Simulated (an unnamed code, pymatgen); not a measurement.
**Powder indexing, worked**

Radiation: neutrons of λ = 2.52 Å. One phase. It contains Co, Fe, S and O.

Calculated pattern (pymatgen): kinematic powder neutron diffraction, constant wavelength, bound coherent scattering lengths of natural elements, Lorentz factor 1/(sin² θ cos θ), nuclear scattering alone, no thermal factor. Listed are lines of intensity 1 or more between 0° and 150°.

| 2θ (°) | I |
| --- | --- |
| 17.287 | 100.0 |
| 34.985 | 52.8 |
| 53.599 | 11.0 |
| 53.605 | 28.6 |
| 56.763 | 2.4 |
| 59.806 | 5.6 |
| 68.439 | 6.2 |
| 68.444 | 28.9 |
| 73.906 | 3.2 |
| 81.863 | 4.9 |
| 84.480 | 54.6 |
| 87.061 | 4.6 |
| 87.075 | 26.0 |
| 94.847 | 49.6 |
| 100.060 | 68.3 |
| 108.081 | 20.7 |
| 108.086 | 27.0 |
| 110.812 | 7.7 |
| 122.433 | 8.7 |
| 125.538 | 27.4 |
| 128.775 | 3.4 |
| 128.799 | 10.7 |
| 143.863 | 65.2 |
| 148.453 | 1.5 |
| 148.489 | 12.6 |
| 148.516 | 35.5 |

Q: What are the crystal system, the lattice parameters and the possible space groups?

A cell with tetragonal axes accounts for every line: 1/d² = (h² + k²)/a² + l²/c². Least squares over the listed lines gives 1/a² = 0.071161 and 1/c² = 0.014227 Å⁻².

| 2θ (°) | 1/d² obs | hkl | 1/d² calc |
| --- | --- | --- | --- |
| 17.287 | 0.01423 | 001 | 0.01423 |
| 34.985 | 0.05691 | 002 | 0.05691 |
| 53.599 | 0.12804 | 003 | 0.12804 |
| 53.605 | 0.12807 | 102 | 0.12807 |
| 56.763 | 0.14232 | 110 | 0.14232 |
| 59.806 | 0.15655 | 111 | 0.15655 |
| 68.439 | 0.19920 | 103 | 0.19921 |
| 68.444 | 0.19923 | 112 | 0.19923 |
| 73.906 | 0.22763 | 004 | 0.22763 |
| 81.863 | 0.27036 | 113 | 0.27037 |
| 84.480 | 0.28465 | 200 | 0.28464 |
| 87.061 | 0.29879 | 104 | 0.29879 |
| 87.075 | 0.29887 | 201 | 0.29887 |
| 94.847 | 0.34155 | 202 | 0.34155 |
| 100.060 | 0.36995 | 114 | 0.36996 |
| 108.081 | 0.41269 | 203 | 0.41269 |
| 108.086 | 0.41271 | 212 | 0.41271 |
| 110.812 | 0.42684 | 105 | 0.42684 |

(The table shows the first 18 lines; the rest index alike.) Cell: a = 3.7487 Å, c = 8.3838 Å; volume 117.8 Å³.

In the true structure no condition holds for general hkl: the lattice is primitive. Further conditions: hk0: h+k=2n (conditions on zones mark glide planes, those on rows screw axes). Absences alone leave P4/n and P4/nmm; intensities must choose among them.

The lines alone don't give the cell's content. In the model, 2 formula units of FeCoSO fill the cell, 14.7 Å³ a site, density 4.59 g/cm³.

The pattern was computed from this structure, FeCoSO, P4/nmm (no. 129, origin choice 1):

| site | atom | x | y | z |
| --- | --- | --- | --- | --- |
| 2b | Co | 1/2 | 1/2 | 1/2 |
| 2a | Fe | 0 | 0 | 0 |
| 2c | S | 0 | 1/2 | 0.6377 |
| 2c | O | 0 | 1/2 | 0.0813 |

The structure is made up (other elements in a known structure type) and was relaxed with DFT (PBE) in that symmetry; it need not be stable.

Run times and hardware (FeCoSO), all on 4 threads of AMD EPYC 9R45 (Zen 5), shared host:

| program | run | level | atoms | k-mesh | cutoff | wall time |
| --- | --- | --- | --- | --- | --- | --- |
| pymatgen | neutron powder pattern | – | – | – | – | 0.71 s |
| unnamed code | cell relaxation | PBE, spin-polarised | 8 | 7×7×3 | 420 eV | 43 s |

[A formula made up here can match a known compound.]
